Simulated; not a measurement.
# Scatterers in a linear Sb chain, part 2 of 6

Wanted: T(E), conductance and thermopower of the chain with each of a few defects.

DFT PBE, plane waves, PAW; relaxation of a chain's period (the session's first sound run).

So far. Step 2 (The relaxed wire): The cell's length comes to 2.736 Å with no moment.

## Step 3: Bands of the perfect wire

This step: DFT PBE, plane waves, PAW; channels and complex bands of a perfect chain.

At the relaxed period the Bloch states of the perfect chain are found at each energy: those that move forward count the open channels, and those that decay describe how a disturbance dies away inside the wire itself. An energy step of 0.035 eV is under the 0.039 eV that the program asks for its thermal average at 300 K.

File input.yaml:

```yaml
crystal:
  lattice:
    - [7.5, 0.0, 0.0]
    - [0.0, 7.5, 0.0]
    - [0.0, 0.0, 2.7359192803]
  atoms:
    - { symbol: Sb, position: [0.5, 0.5, 0.0] }
kpoints:
  mp_grid: { grid: [1, 1, 30] }
scf:
  occupations: { method: fermi_dirac, width: 0.05 }
hamiltonian:
  xc: pbe
output:
  transmission:
    e_range: [-2, 2]
    de: 0.035
    kmesh: [1, 1]
    reduced_basis: true
    leads: [[0, 0]]
```

Started as:

```bash
$ dft run input.yaml --threads 4 --pin off --max-ram 8192MiB --backend cpu --events-out ev --progress --plain --runs-dir out
```

Numbers of over 12 decimals in the logs are rounded to 6 here.

The log of the run:

```text
[...]
Crystal: 1 atoms, lattice volume = 153.895 Å³
Basis set: ecut = 420 eV, 3057 PW (Γ)
Bands: 12, of which v1, the nominal top of the filled ones, is band 8 counted from 1 (7 counted from 0)
Symmetry: 16 space group operations
[...]
k-points: 16 of 30
[...]
SCF iter   1: F=—  HF=-6483.326384 eV  |F-HF|=—  |Δ(HF+E_count)|=         —  Δρ=1.80e-3  dr2=9.67e-3  ethr=1.77e-3  ⟨swp⟩=6.4  Hψ=1384  notcnv=0
[...]
SCF iter   6: F=-6483.322953 eV  HF=-6483.322953 eV  |F-HF|=2.29e-10  |Δ(HF+E_count)|=   2.24e-8  Δρ=3.56e-7  dr2=1.66e-10  ethr=5.41e-10  ⟨swp⟩=3.1  Hψ=865  notcnv=0
SCF 1 converged in 6 iterations: F = -6483.322953 eV  dr2 = 1.66e-10
[...]
transmission: 4 of 24 steps passed
transmission: 8 of 24 steps passed
[...]
transmission: 24 of 24 steps passed
SCF converged after 6 iterations
Free energy (F): -6483.322953 eV
[...]
Internal energy: -6483.319641 eV  (E = F + TS)
E sigma→0 (E₀):  -6483.321297 eV
Entropy (-TS):   -0.003312 eV (-3.312 meV/atom)
Fermi energy:    -2.002983 eV
[...]
--- Band table (eV; the first three rows and the last of 16) ---
  k-point 0: bands = [... 4 lower, -30.6011, -12.3146, -3.6455, -3.6455, 1.2831, 2.6866, 3.9032, 4.5979]
  k-point 1: bands = [... 4 lower, -30.6031, -12.2920, -3.6216, -3.6216, 1.3046, 2.7084, 3.9246, 4.6203]
  k-point 2: bands = [... 4 lower, -30.6088, -12.2241, -3.5499, -3.5499, 1.3692, 2.7740, 3.9886, 4.6876]
  k-point 15: bands = [... 4 lower, -30.4899, -7.6484, -6.0399, 0.0154, 0.0154, 4.2545, 4.2545, 6.1295]
--- Transmission ---
  basis      : 497 plane waves across, 4 finite elements along
  points     : 1, standing for a mesh of 1 x 1
  filling    : by the input's occupations and mesh, since the crystals that have channels conduct as metals do. If one of these is a semiconductor, that mesh has misplaced its level
  energies   : 115 from -2.000000 to 1.990000 eV about the Fermi level, 0.035000 eV apart; the leads are filled to 0.000000 eV, and channels, transmission and decay are at -0.005000 eV
  crystal 0  : Sb1, at the sites [0, 0], period 2.7359 Å: whole cells are its period
    offset         : up to 0.0000 Å between an atom of the period and one for which it stands
    filled         : 12.3 meV under the level at which it is neutral
    channels       : 3.000000e0 a spin
    conductance    : 4.1323e14 S/m² at 300 K; may be off by some 0.0 % by where its bands' edges are placed, 0.0 % from the distance to neutral
```

Elapsed: 9 s, on 4 threads of Arm Neoverse V1, shared host; peak memory 0.47 GiB; 31 s of CPU time.

Numbers from this step:

- energy at zero smearing: -6483.3213 eV
- channels at the energy nearest the Fermi level, one spin: 3
- conductance of the lead as this run defines it: 3.000 G₀
- band gap: 0 eV

Table of open channels of the lead, one spin by energy, zero at the Fermi level:

| energy (eV) | open channels of the lead, one spin |
| --- | --- |
| -2.000 | 1 |
| -1.790 | 1 |
| -1.615 | 3 |
| -1.405 | 3 |
| -1.195 | 3 |
| -0.985 | 3 |
| -0.810 | 3 |
| -0.600 | 3 |
| -0.390 | 3 |
| -0.215 | 3 |
| -0.005 | 3 |
| 0.205 | 3 |
| 0.415 | 3 |
| 0.590 | 3 |
| 0.800 | 3 |
| 1.010 | 3 |
| 1.185 | 3 |
| 1.395 | 3 |
| 1.605 | 3 |
| 1.815 | 3 |

The slowest values at each energy, most degenerate partners merged, listed up to 1.5 1/Å. Im kz of the slowest decaying states against energy, zero at the Fermi level:

| energy (eV) | decay 1 (Å⁻¹) | decay 2 (Å⁻¹) | decay 3 (Å⁻¹) | decay 4 (Å⁻¹) |
| --- | --- | --- | --- | --- |
| -2.000 | 0.294 | 1.19 | 1.34 | 1.46 |
| -1.790 | 0.189 | 1.17 | 1.32 | 1.45 |
| -1.615 | 1.15 | 1.30 | 1.43 | 1.44 |
| -1.405 | 1.12 | 1.28 | 1.41 | 1.42 |
| -1.195 | 1.10 | 1.26 | 1.40 | 1.40 |
| -0.985 | 1.07 | 1.23 | 1.38 | 1.38 |
| -0.810 | 1.05 | 1.21 | 1.36 | 1.36 |
| -0.600 | 1.02 | 1.19 | 1.34 | 1.34 |
| -0.390 | 0.995 | 1.17 | 1.31 | 1.32 |
| -0.215 | 0.971 | 1.15 | 1.30 | 1.31 |
| -0.005 | 0.942 | 1.12 | 1.27 | 1.29 |
| 0.205 | 0.911 | 1.10 | 1.25 | 1.27 |
| 0.415 | 0.880 | 1.07 | 1.23 | 1.25 |
| 0.590 | 0.852 | 1.05 | 1.21 | 1.23 |
| 0.800 | 0.818 | 1.02 | 1.18 | 1.21 |
| 1.010 | 0.783 | 0.993 | 1.16 | 1.19 |
| 1.185 | 0.752 | 0.969 | 1.14 | 1.17 |
| 1.395 | 0.714 | 0.940 | 1.11 | 1.15 |
| 1.605 | 0.673 | 0.909 | 1.09 | 1.13 |
| 1.815 | 0.630 | 0.878 | 1.06 | 1.10 |

By hand: the program gives 4.1323 × 10^14 S/m² over the cell's cross-section of 56.25 Å² = 5.625 × 10^-19 m², so one cell conducts 2.324 × 10^-4 S. Divided by G0 = 2e²/h = 7.748 × 10^-5 S this is 3.00 G0, a resistance of 4.30 kΩ.

At the computed energy nearest the Fermi level there are 3 channels a spin, and the thermal average gives 3.00 G₀.

## Step 4: Relaxation of the scattering region, 14 atoms, spin collinear, defect OH placed at the side, bridge site

This step: DFT PBE, plane waves, PAW; relaxation of a junction in a chain, ends held.

System of this step: linear Sb chain, OH placed at the side, bridge site. The cell holds 14 atoms: 12 Sb, 1 O and 1 H. Its edges and angles: a = 7.500 Å, b = 7.500 Å, c = 32.831 Å, α = 90.0°, β = 90.0°, γ = 90.0°. Regions: held atoms, 7 atoms (7 Sb); free atoms, 7 atoms (5 Sb, 1 O and 1 H). Vacuum lies along a and b. The structure's axis is c.

7 atoms at the defect are free to relax, while 7 stay where the perfect chain has them, so that the ends still repeat as a lead.

File input.yaml:

```yaml
crystal:
  lattice:
    - [7.5, 0.0, 0.0]
    - [0.0, 7.5, 0.0]
    - [0.0, 0.0, 32.8310313635]
  atoms:
    - { symbol: Sb, position: [0.5, 0.5, 0.0] }
    - { symbol: Sb, position: [0.5, 0.5, 0.083333333] }
    - { symbol: Sb, position: [0.5, 0.5, 0.166666667] }
    - { symbol: Sb, position: [0.5, 0.5, 0.25] }
    - { symbol: Sb, position: [0.5, 0.5, 0.333333333] }
    - { symbol: Sb, position: [0.5, 0.5, 0.416666667] }
    - { symbol: Sb, position: [0.5, 0.5, 0.5] }
    - { symbol: Sb, position: [0.5, 0.5, 0.583333333] }
    - { symbol: Sb, position: [0.5, 0.5, 0.666666667] }
    - { symbol: Sb, position: [0.5, 0.5, 0.75] }
    - { symbol: Sb, position: [0.5, 0.5, 0.833333333] }
    - { symbol: Sb, position: [0.5, 0.5, 0.916666667] }
    - { symbol: O, position: [0.5, 0.701463929, 0.539374334], spin: 0.3 }
    - { symbol: H, position: [0.5, 0.830797263, 0.554603828] }
magnetization:
  spin_polarized: true
kpoints:
  mp_grid: { grid: [1, 1, 2] }
scf:
  occupations: { method: fermi_dirac, width: 0.05 }
hamiltonian:
  xc: pbe
relax:
  constraints: [{ sites: [0, 1, 2, 3, 9, 10, 11] }]
  f_tol: 0.03
  max_steps: 40
```

The log of the run:

```text
Engine: dft, aarch64-unknown-linux-gnu
Pseudopotentials: kind: paw
Pseudopotential: Sb, paw, valence charge 15, recommended cutoff 420 eV (normal), Sb.paw
Pseudopotential: O, paw, valence charge 6, recommended cutoff 420 eV (normal), O.paw
Pseudopotential: H, paw, valence charge 1, recommended cutoff 420 eV (normal), H.paw
Functional definition: PBE
  parameter kappa = 0.804
  parameter beta = 0.066725
  exchange = pbe_x(kappa = kappa, mu = beta*pi^2/3)
  correlation = pbe_c(beta = beta)
Crystal: 14 atoms, lattice volume = 1846.746 Å³
Basis set: ecut = 420 eV, 36157 PW (Γ), exchange–correlation on 108×108×450 points (8 copies of the dense FFT grid, shifted against one another)
Bands: 113, of which v1, the nominal top of the filled ones, is band 94 counted from 1 (93 counted from 0)
Symmetry: 2 space group operations
Space group: Pm (ITA 6), of the structure as read, at distance tolerance 1.2e-4 Å
Magnetic group: BNS 6.18 (UNI 25), of the structure as read, at distance tolerance 1.2e-4 Å
k-points: 2
Non-local potential: Sb, projectors of the file, l = 0: 2, l = 1: 2, l = 2: 2, l = 3: 2
Non-local potential: O, projectors of the file, l = 0: 2, l = 1: 2, l = 2: 1
Non-local potential: H, projectors of the file, l = 0: 2, l = 1: 1
PAW form: soft (Blöchl's): semilocal exchange-correlation on the pseudo side does not see the compensation charge
PAW one-centre angular grid: Sb, 590 points (default); XC on 64 Gauss nodes
PAW one-centre angular grid: O, 110 points (default); XC on 64 Gauss nodes
PAW one-centre angular grid: H, 110 points (default); XC on 64 Gauss nodes
Initial density: superposition of atomic densities (neutral atoms: chi_scale 0, normalization atom)
Starting moments: Σ|m| = 0.3 μB on 1 of 14 sites
Initial wavefunctions: pseudopotential atomic-orbital guess
Functional: x = pbe(κ = 0.804, μ = 0.219515), c = pbe(β = 0.066725)
SCF iter   1: F=—  HF=-78383.238612 eV  |F-HF|=—  |Δ(HF+E_count)|=         —  Δρ=1.06e-2 (↑7.53e-3 ↓1.06e-2)  dr2=7.62e0  dr2_m=5.96e-2  M=0.025 μB ∫|m|=0.078 μB  β_m=0.30  ethr=3.10e-3  ⟨swp⟩=7.0  Hψ=1748  notcnv=0  defer=7
preconditioner: auto → LDOS  [metal: Δε(μ)=0.093 eV  Ē_g=6.581 eV  σ=0.050 eV  W_gap=0.41  n_scr=182 (ndim 8)  ℏωp=6.9 eV  f_vac=0.626  D(μ)=11.97/eV (n_scr^D=38)]
spin=Collinear: LDOS preconditioning applied to the charge; magnetization (m = ρ↑ − ρ↓) channel mixes plain (no charge-response kernel on spin).
SCF iter   2: F=—  HF=-78381.989997 eV  |F-HF|=—  |Δ(HF+E_count)|=    1.25e0  Δρ=6.40e-3 (↑4.40e-3 ↓6.40e-3)  dr2=2.91e0  dr2_m=3.01e-2  M=0.021 μB ∫|m|=0.068 μB  β_m=0.30  ethr=3.10e-3  ⟨swp⟩=2.0  Hψ=706  notcnv=0  defer=26
[...]
relax step  40: F+E_penalty+E_count = -78385.68058153 eV  Δ(F+E_penalty+E_count) = -5.358e-2 eV  max|allowed force component| = 2.053e-1 eV/Å  Δτ_max = 0.1963 Å  (30 SCF iters, accepted)
Step failed. What follows is not a result of the run: it is the report of the last solve that finished, which converged after 30 SCF iterations.
Magnetization: -0.0003 μB (93.4998 up, 93.5002 down)
Absolute magnetization: 0.0007 μB (∫|ρ↑−ρ↓|, with the PAW one-centre terms)
Spin contamination: 0.0000 ħ² per cell (⟨S²⟩ above its minimum at these occupations)
Per-site moments (μB) at R_I (Å): [(6.973763566579535e-7, 1.128567), (-9.165338215873313e-7, 1.128567), (-3.1993507967433236e-5, 1.128567), (2.225208607534649e-5, 1.128567), (-5.397555515500256e-5, 1.162728), (2.2421432992846338e-5, 1.121659), (-5.705118543295265e-6, 1.121659), (-5.858284854507233e-6, 0.836642), (7.937272009020782e-6, 1.124472), (-3.967945454809442e-5, 1.128567), (1.9568014260190806e-5, 1.128567), (-3.259992297386337e-5, 1.128567), (-2.7364498845833358e-6, 0.401391), (2.1550371092904864e-8, 0.401391)]
Free energy (F): -78385.680582 eV
Harris-Foulkes:  -78385.680582 eV  (|F-HF|=2.33e-10)
Internal energy: -78385.574132 eV  (E = F + TS)
E sigma→0 (E₀):  -78385.627357 eV
Entropy (-TS):   -0.106450 eV (-7.604 meV/atom)
Fermi energy:    -1.627469 eV
--- Per-component energies (eV) ---
  E_band       = -4115.899632
  E_kinetic    = 2651.950649
  E_local      = -43776.120747  (includes V_loc(G=0)·N_el)
  E_nonlocal   = 4392.264328
  E_hartree    = 19905.600738
  E_xc         = -1725.316495
  E_vxc        = -1233.827805  (∫ρ·V_xc dr)
  E_paw        = -55057.951127  (= ΣΔE_a)
  E_vpaw       = -5961.368859  (= ΣTr[D̂ρ^β])
  E_aug_tail   = 0.001156  (compensation charges beyond the density's cutoff)
  E_ewald      = -4776.002634
  E_smearing   = -0.106450  (= −TS)
  E_closure    = -0.000000  (closes the sum)
  Σ components = -78385.680582   (vs F -78385.680582, Δ=0.00e0)
--- Forces (eV/Å), atoms counted from 1 ---
  atom   1  Sb     0.00000000     0.22712547    -0.29560168
  atom   2  Sb     0.00000000    -0.21608954    -0.08791307
  atom   3  Sb     0.00000000     0.17952941     0.59138470
  atom   4  Sb     0.00000000    -0.16448092    -0.21973836
  atom   5  Sb     0.00000000    -0.03608873    -0.20529427
  atom   6  Sb     0.00000000     0.03045090    -0.01523656
  atom   7  Sb     0.00000000     0.09273771    -0.05597926
  atom   8  Sb     0.00000000     0.00573775    -0.00934148
  atom   9  Sb     0.00000000    -0.01354597    -0.00118966
  atom  10  Sb     0.00000000     0.01978571     0.19076580
  atom  11  Sb     0.00000000     0.02114216    -0.36106184
  atom  12  Sb     0.00000000    -0.11128459     0.45750610
  atom  13  O      0.00000000    -0.02648403     0.02823927
  atom  14  H      0.00000000    -0.00855530    -0.01653831
  max |Σ_I F_I| component: 2.00e-5 eV/Å
End of that report.
Error: geometry relaxation did not converge after 40 steps: max|allowed force component| = 2.05e-1 eV/Å (threshold 3.0e-2). Raise `relax.max_steps` over both its present limit and 40, loosen `relax.f_tol`, or start from a geometry closer to equilibrium. Where this run's directory can be resumed (`checkpoint.write`), a resume goes on for up to `relax.max_steps` more
[key lines of the parts left out:]
The SCF converged. Along the directions that its mixing steps explored, a Ritz value of the dielectric operator 1 − χ₀K read negative at each of the l
```

Wall time 25 min (4 threads); peak memory 3.7 GiB.

The run stopped before the relaxation met all its tests.

The program's message: “Error: geometry relaxation did not converge after 40 steps: max|allowed force component| = 2.05e-1 eV/Å (threshold 3.0e-2). Raise `relax.max_steps` over both its present limit and 40, loosen `relax.f_ …”

(Part 2 of 6 ends here.)

[Logs are printed without paths, hosts, clocks, repeated set-up lines and the standing remarks that a program may print on its own settings, such as how far it seeks lower states.]

[Hosts, paths, dates, database ids (printed as entryN), source tags and the programs' standing remarks are cut or masked in the printed files.]
